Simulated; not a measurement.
# 2H-TaSSe bilayer (like faces together) in a perpendicular field

What dipole does a perpendicular field induce in the 2H-TaSSe bilayer (like faces together)? A positive field points along +c.

Method: plane-wave DFT, LDA, built-in PAW.

## (1) Set-up

The cell holds 6 atoms: 2 Se, 2 Ta and 2 S. Its edges and angles: a = 3.405 Å, b = 3.405 Å, c = 51.449 Å, α = 90.0°, β = 90.0°, γ = 120.0°. Regions: layer 1: 2H-TaSSe, 3 atoms (1 Se, 1 Ta and 1 S); layer 2: 2H-TaSSe, 3 atoms (1 Se, 1 Ta and 1 S). Vacuum lies along c.

## (2) Relaxation

The starting cell is a guess, so the in-plane lattice and the atoms are relaxed first, with the slab cut off from its images along the normal.

File input.yaml:

```yaml
crystal:
  lattice:
    - [3.405, 0.0, 0.0]
    - [-1.7025, 2.9488164999, 0.0]
    - [0.0, 0.0, 51.4490768303]
  atoms:
    - { symbol: Se, position: [0.3333333333, 0.6666666667, 0.4003959112] }
    - { symbol: Ta, position: [0.0, 0.0, 0.4377721496], spin: 1.0 }
    - { symbol: S, position: [0.3333333333, 0.6666666667, 0.4708449579] }
    - { symbol: Se, position: [0.6666666667, 0.3333333333, 0.5996040888] }
    - { symbol: Ta, position: [0.3333333333, 0.6666666667, 0.5622278504], spin: 1.0 }
    - { symbol: S, position: [0.6666666667, 0.3333333333, 0.5291550421] }
  periodic: [true, true, false]
magnetization:
  spin_polarized: true
kpoints:
  mp_grid: { grid: [12, 12, 1] }
hamiltonian:
  xc: lda
scf:
  occupations: { method: fermi_dirac, width: 0.05 }
  convergence: { dr2_threshold: 1.0e-09 }
relax:
  f_tol: 0.004
  max_steps: 90
  cell: {}
output:
  write_potential: true
  write_density: true
  volumetric_format: npy
```

Command:

```sh
$ dft run input.yaml --threads 4 --pin off --max-ram 6144MiB --backend cpu --events-out ev --progress --plain --runs-dir out
```

Numbers of over 12 decimals in the logs are rounded to 6 here.

The log of the run:

```text
Warning: relax.cell: scf.convergence.dr2_threshold = 1e-9 eV is looser than the 1.46332500494e-10 eV advised for a relaxation that steers and ends on the stress (1e-10 eV for each atom of the cell: 6, times the square of relax.cell.stress_2d_tol = 0.05 N/m over 20.2 Å (the atoms' height at the walk's start and 5 Å past either face), 2.469e-2 GPa, over a crystal's default 0.05). What an SCF threshold leaves in a stress goes as its square root, and in the free energy as the threshold itself, and one threshold admits the most on a small cell: [figures from the program's tests cut] Set scf.convergence.dr2_threshold to 1.46332500494e-10 eV or tighter. [rest of the remark cut]
Engine: dft, x86_64-unknown-linux-gnu
Pseudopotentials: kind: paw
Pseudopotential: Se, paw, valence charge 16, recommended cutoff 420 eV (normal), Se.paw
Pseudopotential: Ta, paw, valence charge 13, recommended cutoff 420 eV (normal), Ta.paw
Pseudopotential: S, paw, valence charge 6, recommended cutoff 420 eV (normal), S.paw
Functional definition: SPW92
  exchange = slater_x
  correlation = pw_c
Crystal: 6 atoms, lattice volume = 516.586 Å³
Basis set: ecut = 420 eV, 10131 PW (Γ)
Bands: 44, of which v1, the nominal top of the filled ones, is band 35 counted from 1 (34 counted from 0)
Symmetry: 6 space group operations
Space group: P3m1 (ITA 156), of the structure as read, at distance tolerance 8.0e-5 Å
Magnetic group: BNS 156.49 (UNI 1279), of the structure as read, at distance tolerance 8.0e-5 Å
k-points: 19 of 144 (time reversal used)
Non-local potential: Se, projectors of the file, l = 0: 2, l = 1: 2, l = 2: 3, l = 3: 1
Non-local potential: Ta, projectors of the file, l = 0: 3, l = 1: 2, l = 2: 2, l = 3: 1
Non-local potential: S, projectors of the file, l = 0: 2, l = 1: 2, l = 2: 2
PAW form: soft (Blöchl's): semilocal exchange-correlation on the pseudo side does not see the compensation charge
PAW frozen core: Se, regenerated for the run's functional, and the local potential with it (the file was generated under x = pbe(κ = 0.804, μ = 0.219515), c = pbe(β = 0.066725))
PAW frozen core: Ta, regenerated for the run's functional, and the local potential with it (the file was generated under x = pbe(κ = 0.804, μ = 0.219515), c = pbe(β = 0.066725))
PAW frozen core: S, regenerated for the run's functional, and the local potential with it (the file was generated under x = pbe(κ = 0.804, μ = 0.219515), c = pbe(β = 0.066725))
PAW one-centre angular grid: Se, 590 points (default); XC on 64 Gauss nodes
PAW one-centre angular grid: Ta, 590 points (default); XC on 64 Gauss nodes
PAW one-centre angular grid: S, 110 points (default); XC on 64 Gauss nodes
Initial density: superposition of atomic densities (neutral atoms: chi_scale 0, normalization atom)
Starting moments: Σ|m| = 2 μB on 2 of 6 sites
Initial wavefunctions: pseudopotential atomic-orbital guess
Functional: x = slater, c = lda
SCF iter   1: F=—  HF=-31875.780576 eV  |F-HF|=—  |Δ(HF+E_count)|=         —  Δρ=1.14e-2 (↑1.14e-2 ↓9.03e-3)  dr2=2.97e0  dr2_m=5.98e-2  M=1.340 μB ∫|m|=1.472 μB  β_m=0.30  ethr=3.10e-3  ⟨swp⟩=14.7  Hψ=9960  notcnv=0
Mixer restart at iter 1: flushing history
preconditioner: auto → LDOS  [metal: Δε(μ)=0.033 eV  Ē_g=8.109 eV  σ=0.050 eV  W_gap=0.16  n_scr=32 (ndim 8)  ℏωp=9.5 eV  f_vac=0.724  D(μ)=3.06/eV (n_scr^D=16)]
spin=Collinear: LDOS preconditioning applied to the charge; magnetization (m = ρ↑ − ρ↓) channel mixes plain (no charge-response kernel on spin).
SCF iter   2: F=—  HF=-31875.122818 eV  |F-HF|=—  |Δ(HF+E_count)|=   6.58e-1  Δρ=7.61e-3 (↑7.61e-3 ↓5.80e-3)  dr2=1.11e0  dr2_m=3.24e-2  M=1.288 μB ∫|m|=1.394 μB  β_m=0.50  ethr=3.10e-3  ⟨swp⟩=2.5  Hψ=2684  notcnv=0  defer=94
SCF iter   3: F=—  HF=-31874.867956 eV  |F-HF|=—  |Δ(HF+E_count)|=   2.55e-1  Δρ=2.33e-3 (↑2.33e-3 ↓2.02e-3)  dr2=4.76e-2  dr2_m=6.54e-3  M=1.124 μB ∫|m|=1.177 μB  β_m=0.64  ethr=1.58e-3  ⟨swp⟩=3.9  Hψ=3374  notcnv=0  defer=94
SCF iter   4: F=—  HF=-31874.913910 eV  |F-HF|=—  |Δ(HF+E_count)|=         —  Δρ=2.27e-3 (↑2.27e-3 ↓1.84e-3)  dr2=4.55e-3  dr2_m=1.94e-2  M=0.677 μB ∫|m|=0.693 μB  β_m=0.64  ethr=6.80e-5  ⟨swp⟩=3.2  Hψ=3477  notcnv=0  defer=100
SCF iter   5: F=—  HF=-31874.914656 eV  |F-HF|=—  |Δ(HF+E_count)|=   7.45e-4  Δρ=1.26e-3 (↑1.21e-3 ↓1.26e-3)  dr2=4.56e-4  dr2_m=7.11e-3  M=0.525 μB ∫|m|=0.535 μB  β_m=0.82  ethr=6.49e-6  ⟨swp⟩=2.9  Hψ=3141  notcnv=0  defer=100
SCF iter   6: F=—  HF=-31874.919088 eV  |F-HF|=—  |Δ(HF+E_count)|=   4.43e-3  Δρ=4.72e-4 (↑4.72e-4 ↓4.51e-4)  dr2=4.38e-4  dr2_m=9.59e-4  M=0.236 μB ∫|m|=0.239 μB  β_m=0.82  ethr=6.51e-7  ⟨swp⟩=4.4  Hψ=4180  notcnv=0  defer=100
SCF iter   7: F=—  HF=-31874.919827 eV  |F-HF|=—  |Δ(HF+E_count)|=   7.39e-4  Δρ=2.23e-4 (↑2.02e-4 ↓2.23e-4)  dr2=5.24e-5  dr2_m=2.09e-4  M=0.116 μB ∫|m|=0.117 μB  β_m=0.91  ethr=6.26e-7  ⟨swp⟩=3.1  Hψ=3521  notcnv=0  defer=100
SCF iter   8: F=—  HF=-31874.920107 eV  |F-HF|=—  |Δ(HF+E_count)|=   2.79e-4  Δρ=3.39e-5 (↑3.18e-5 ↓3.39e-5)  dr2=1.93e-5  dr2_m=2.90e-6  M=-0.000 μB ∫|m|=0.003 μB  β_m=0.94  ethr=7.48e-8  ⟨swp⟩=4.1  Hψ=4134  notcnv=0  defer=100
SCF iter   9: F=—  HF=-31874.920117 eV  |F-HF|=—  |Δ(HF+E_count)|=   9.90e-6  Δρ=1.74e-5 (↑1.65e-5 ↓1.74e-5)  dr2=1.36e-6  dr2_m=1.19e-6  M=-0.007 μB ∫|m|=0.007 μB  β_m=0.91  ethr=2.75e-8  ⟨swp⟩=3.3  Hψ=3272  notcnv=0  defer=100
SCF iter  10: F=—  HF=-31874.920119 eV  |F-HF|=—  |Δ(HF+E_count)|=   1.93e-6  Δρ=3.46e-6 (↑3.46e-6 ↓3.06e-6)  dr2=1.97e-7  dr2_m=2.37e-8  M=-0.001 μB ∫|m|=0.001 μB  β_m=0.85  ethr=1.95e-9  ⟨swp⟩=3.3  Hψ=3630  notcnv=0  defer=100
SCF iter  11: F=—  HF=-31874.920119 eV  |F-HF|=—  |Δ(HF+E_count)|=   1.57e-7  Δρ=1.24e-6 (↑1.24e-6 ↓1.24e-6)  dr2=3.54e-8  dr2_m=2.21e-9  M=-0.000 μB ∫|m|=0.000 μB  β_m=0.92  ethr=2.81e-10  ⟨swp⟩=3.4  Hψ=3544  notcnv=0  defer=100
SCF iter  12: F=—  HF=-31874.920119 eV  |F-HF|=—  |Δ(HF+E_count)|=   4.56e-8  Δρ=4.93e-7 (↑3.94e-7 ↓4.93e-7)  dr2=6.44e-9  dr2_m=3.94e-10  M=0.000 μB ∫|m|=0.000 μB  β_m=0.86  ethr=5.06e-11  ⟨swp⟩=3.0  Hψ=2871  notcnv=0  defer=100
SCF iter  13: F=—  HF=-31874.920119 eV  |F-HF|=—  |Δ(HF+E_count)|=  9.31e-10  Δρ=2.14e-7 (↑1.71e-7 ↓2.14e-7)  dr2=4.14e-10  dr2_m=1.32e-10  M=-0.000 μB ∫|m|=0.000 μB  β_m=0.93  ethr=9.20e-12  ⟨swp⟩=3.2  Hψ=3092  notcnv=0  defer=100
SCF iter  14: F=-31874.920119 eV  HF=-31874.920119 eV  |F-HF|=7.06e-10  |Δ(HF+E_count)|=  2.33e-10  Δρ=7.43e-8 (↑7.43e-8 ↓5.20e-8)  dr2=2.14e-10  dr2_m=1.08e-11  M=-0.000 μB ∫|m|=0.000 μB  ethr=1.00e-12  ⟨swp⟩=7.9  Hψ=11402  notcnv=0
[...]
relax step   5: F+E_penalty+E_count = -31876.56432477 eV  Δ(F+E_penalty+E_count) = -1.228e-3 eV  max|allowed force component| = 3.273e-2 eV/Å  Δτ_max = 0.0913 Å  P = -0.462 N/m  Ω = 495.925 Å³  energy of the carried Pulay correction = +8.389e-4 eV  fix = [c, alpha, beta]  reactions: c -0.000 N/m  (10 SCF iters, accepted)
[...]
relax step   6: F+E_penalty+E_count = -31876.56661680 eV  Δ(F+E_penalty+E_count) = -2.292e-3 eV  max|allowed force component| = 9.233e-3 eV/Å  Δτ_max = 0.0350 Å  P = -0.015 N/m  Ω = 494.673 Å³  energy of the carried Pulay correction = +8.908e-4 eV  fix = [c, alpha, beta]  reactions: c -0.000 N/m  (9 SCF iters, accepted)
[...]
relax step   7: F+E_penalty+E_count = -31876.56666666 eV  Δ(F+E_penalty+E_count) = -4.986e-5 eV  max|allowed force component| = 2.103e-3 eV/Å  Δτ_max = 0.0056 Å  P = +0.002 N/m  Ω = 494.664 Å³  energy of the carried Pulay correction = +8.912e-4 eV  fix = [c, alpha, beta]  reactions: c +0.000 N/m  (8 SCF iters, accepted)
Initial wavefunctions: pseudopotential atomic-orbital guess (no wavefunctions were taken with the density)
iter 1 solved again at ethr=9.64e-8 eV; its pass at ethr=3.10e-3 eV (dr2=6.75e-5 eV) is discarded
SCF iter   1: F=—  HF=-31876.565888 eV  |F-HF|=—  |Δ(HF+E_count)|=         —  Δρ=1.06e-5 (↑1.06e-5 ↓1.06e-5)  dr2=2.53e-7  dr2_m=4.01e-13  M=0.000 μB ∫|m|=0.000 μB  β_m=0.65  ethr=9.64e-8  ⟨swp⟩=6.6  Hψ=18806  notcnv=0
preconditioner: auto → LDOS  [metal: Δε(μ)=0.039 eV  Ē_g=8.697 eV  σ=0.050 eV  W_gap=0.19  n_scr=26 (ndim 8)  ℏωp=9.7 eV  f_vac=0.747  D(μ)=4.73/eV (n_scr^D=20)]
spin=Collinear: LDOS preconditioning applied to the charge; magnetization (m = ρ↑ − ρ↓) channel mixes plain (no charge-response kernel on spin).
SCF iter   2: F=—  HF=-31876.565768 eV  |F-HF|=—  |Δ(HF+E_count)|=   1.21e-4  Δρ=3.92e-6 (↑3.92e-6 ↓3.92e-6)  dr2=9.32e-8  dr2_m=9.79e-14  M=0.000 μB ∫|m|=0.000 μB  β_m=0.49  ethr=3.62e-10  ⟨swp⟩=4.1  Hψ=4622  notcnv=0
SCF iter   3: F=—  HF=-31876.565768 eV  |F-HF|=—  |Δ(HF+E_count)|=   5.25e-9  Δρ=1.94e-6 (↑1.94e-6 ↓1.94e-6)  dr2=1.02e-8  dr2_m=3.41e-14  M=0.000 μB ∫|m|=0.000 μB  β_m=0.62  ethr=1.33e-10  ⟨swp⟩=2.5  Hψ=3046  notcnv=0
SCF iter   4: F=—  HF=-31876.565768 eV  |F-HF|=—  |Δ(HF+E_count)|=   8.36e-9  Δρ=2.06e-7 (↑2.06e-7 ↓2.06e-7)  dr2=1.89e-10  dr2_m=6.67e-15  M=0.000 μB ∫|m|=0.000 μB  β_m=0.65  ethr=1.45e-11  ⟨swp⟩=2.6  Hψ=2741  notcnv=0
SCF iter   5: F=-31876.565768 eV  HF=-31876.565768 eV  |F-HF|=4.00e-11  |Δ(HF+E_count)|=  3.75e-10  Δρ=3.54e-8 (↑3.54e-8 ↓3.52e-8)  dr2=1.87e-11  dr2_m=1.01e-15  M=0.000 μB ∫|m|=0.000 μB  ethr=1.00e-12  ⟨swp⟩=11.7  Hψ=12771  notcnv=0
the starting moments were not kept: the SCF closed with an absolute magnetisation of 1.3e-7 μB, where they sum to 2 μB in size (2 sites). That is at most 0.1 of that sum. Measured as dr2_m measures the in/out step, that magnetisation stands 1.1e-15 eV from none, at or under the dr2_threshold of 1.0e-9 eV: it is no larger than a step whose dr2_m would equal this threshold.
SCF 8 converged in 5 iterations: F = -31876.565768 eV  dr2 = 1.87e-11
relax step   8: F+E_penalty+E_count = -31876.56576788 eV  Δ(F+E_penalty+E_count) = +8.988e-4 eV  max|allowed force component| = 2.081e-3 eV/Å  Δτ_max = 0.0000 Å  P = -0.000 N/m  Ω = 494.664 Å³  fix = [c, alpha, beta]  reactions: c -0.000 N/m  stress off target by 2.54e-4 N/m on what of the cell is left free  SCF on the basis re-selected at this cell (its energy is not comparable with the rows above)  (5 SCF iters)
basis re-selected at this cell: Δ(F+E_penalty+E_count) = +8.988e-4 eV, ΔP = -0.002 N/m vs the last step (what re-selecting the basis moved, of the pressure what is left beyond the Pulay correction that the steps carried, after the strain that the cell walked since its last selection, with what the two solves' SCF thresholds leave and, on support functions, any second-order correction that the steps lacked; it is no m [...]
WARN: The output density's exchange-correlation potential varies sharply where the density is thin. Do not read a vacuum level from v_tot or v_xc, or from such a field of the output density. On a cell that repeats whose density bears no net charge and no dipole along the vacuum's axis use v_es (v_loc + v_h of the components); under efield.dipole_correction with no amplitude use v_es + v_field, which holds any externa [...]
SCF converged after 5 iterations
Magnetization: 0.0000 μB (35.0000 up, 35.0000 down)
Absolute magnetization: 0.0000 μB (∫|ρ↑−ρ↓|, with the PAW one-centre terms)
Spin contamination: 0.0000 ħ² per cell (⟨S²⟩ above its minimum at these occupations)
Per-site moments (μB) at R_I (Å): [(6.093856246165374e-10, 1.062032), (3.3096105970763356e-8, 1.005144), (5.208769899491521e-9, 1.005144), (-8.260495238871933e-11, 1.060957), (2.1600528350931426e-8, 1.005583), (3.3810901102212892e-9, 1.005583)]
Free energy (F): -31876.565768 eV
Harris-Foulkes:  -31876.565768 eV  (|F-HF|=4.00e-11)
Internal energy: -31876.526640 eV  (E = F + TS)
E sigma→0 (E₀):  -31876.546204 eV
Entropy (-TS):   -0.039128 eV (-6.521 meV/atom)
Fermi energy:    -5.746485 eV
--- Per-component energies (eV) ---
  E_band       = -2205.528448
  E_kinetic    = 1191.890942
  E_local      = -407469.973126  (includes V_loc(G=0)·N_el)
  E_nonlocal   = -1078.914741
  E_hartree    = 202878.389325
  E_xc         = -836.636724
  E_vxc        = -784.786565  (∫ρ·V_xc dr)
  E_paw        = -21089.556556  (= ΣΔE_a)
  E_vpaw       = 179.476427  (= ΣTr[D̂ρ^β])
  E_aug_tail   = -0.000891  (compensation charges beyond the density's cutoff)
  E_ewald      = 194523.016206
  E_core_change = 5.258925  (= ΣΔE_core)
  E_smearing   = -0.039128  (= −TS)
  E_closure    = -0.000000  (closes the sum)
  Σ components = -31876.565768   (vs F -31876.565768, Δ=0.00e0)
--- Forces (eV/Å), atoms counted from 1 ---
  atom   1  Se     0.00000000    -0.00000000    -0.00034662
  atom   2  Ta    -0.00000000    -0.00000000     0.00160003
  atom   3  S      0.00000000    -0.00000000     0.00029025
  atom   4  Se     0.00000000    -0.00000000     0.00062188
  atom   5  Ta     0.00000000    -0.00000000    -0.00203916
  atom   6  S      0.00000000    -0.00000000     0.00012495
  max |Σ_I F_I| component: 2.51e-4 eV/Å
--- 2D stress c σ (N/m, compression-positive) ---
       -0.000254      -0.000000      -0.000000
        0.000000      -0.000254       0.000000
       -0.000000       0.000000      -0.000000
  P = ½ c Tr σ = -0.0003 N/m
--- Band table (eV; the first three rows and the last of 38) ---
  k-point 0 ↑: bands = [... 31 lower, -6.5813, -6.5559, -6.5559, -5.1297, -4.2182, -2.4467, -2.4467, -2.3275, ... 5 higher]
  k-point 1 ↑: bands = [... 31 lower, -6.6900, -6.6596, -6.5550, -5.1624, -4.5063, -2.6041, -2.5567, -2.4085, ... 5 higher]
  k-point 2 ↑: bands = [... 31 lower, -6.9363, -6.9012, -6.6326, -5.3695, -5.1501, -3.0078, -2.8550, -2.5968, ... 5 higher]
  k-point 18 ↓: bands = [... 31 lower, -8.5242, -7.5420, -7.4583, -5.0987, -5.0977, -3.4148, -3.3888, -1.8329, ... 5 higher]
  the weakly bound empty levels are not read free of the cell's end (no_gap_told)
--- Relaxed structure (7 steps of the walk, 7 accepted, 1 SCFs on fresh bases) ---
  F+E_penalty+E_count = -31876.56576788 eV   max|allowed force component| = 2.081e-3 eV/Å   (the final SCF, on the basis selected at the relaxed cell)
  cell:  # Å, volume = 494.6640 Å³
    - [3.331970, 0.0, 0]
    - [-1.665985, 2.885570, 0]
    - [0, 0, 51.4490768303]
  atoms:
    - { symbol: Se, position: [0.333333, 0.666667, 0.410567] }
    - { symbol: Ta, position: [-6.778070860255825e-18, -3.392348130790113e-17, 0.443826] }
    - { symbol: S, position: [0.333333, 0.666667, 0.472896] }
    - { symbol: Se, position: [0.666667, 0.333333, 0.589394] }
    - { symbol: Ta, position: [0.333333, 0.666667, 0.556211] }
    - { symbol: S, position: [0.666667, 0.333333, 0.527107] }
```

It took 2.2 min on 4 threads of Intel Xeon Platinum 8488C (Sapphire Rapids), shared host; peak memory 1.3 GiB; 8.2 min of CPU time.

The steps of the relaxation:

```
step  energy less that of the first step (eV)  largest force component (eV/Å)  volume (Å³)
   1                                   0.0000                          2.9675       516.59
   2                                  -1.5021                          0.7548       507.75
   3                                  -1.6141                          0.2430       487.64
   4                                  -1.6430                          0.0595       494.20
   5                                  -1.6442                          0.0327       495.92
   6                                  -1.6465                          0.0092       494.67
   7                                  -1.6465                          0.0021       494.66
  8*                                  -1.6456                          0.0021       494.66
```

Relaxation steps marked * repeat the geometry before them on a plane-wave basis chosen anew for their cell, so energy and pressure can jump there.

Forces are held to the 6 operations that the run works with; a distortion that breaks them can't arise in this run.

```
cell as run  before  after  change
      a (Å)   3.405  3.332  -2.1 %
      b (Å)   3.405  3.332  -2.1 %
```

The atoms that moved most (Å, along periodic axes as changes of fractional coordinates times the final cell, across vacuum about the mean position):

```
atom     dx     dy      dz  length
 Se4  0.000  0.000  -0.525   0.525
 Se1  0.000  0.000   0.523   0.523
 Ta2  0.000  0.000   0.311   0.311
 Ta5  0.000  0.000  -0.310   0.310
  S3  0.000  0.000   0.106   0.106
  S6  0.000  0.000  -0.105   0.105
```

The relaxed structure:

```xyz
6
Lattice="3.3320 0.0000 0.0000 -1.6660 2.8856 0.0000 0.0000 0.0000 51.4491" Properties=species:S:1:pos:R:3
Se    0.0000    1.9237   21.1233
Ta    0.0000    0.0000   22.8344
S     0.0000    1.9237   24.3300
Se    1.6660    0.9619   30.3238
Ta    0.0000    1.9237   28.6165
S     1.6660    0.9619   27.1192
```

Numbers from this step:

| Quantity | Value |
| --- | --- |
| energy at zero smearing | -31876.5462 eV |

The lattice constant a goes from 3.405 to 3.332 Å.

(Part 1 of 3 ends here.)

[Logs are printed without paths, hosts, clocks, repeated set-up lines and the standing remarks that a program may print on its own settings, such as how far it seeks lower states.]

[Hosts, paths, dates, database ids (printed as entryN), source tags and the programs' standing remarks are cut or masked in the printed files.]

[Maps of the electrostatic potential energy from the program leave out the sawtooth potential of an applied field or a dipole correction, so their vacuum need not be flat; planar profiles and work functions include it.]
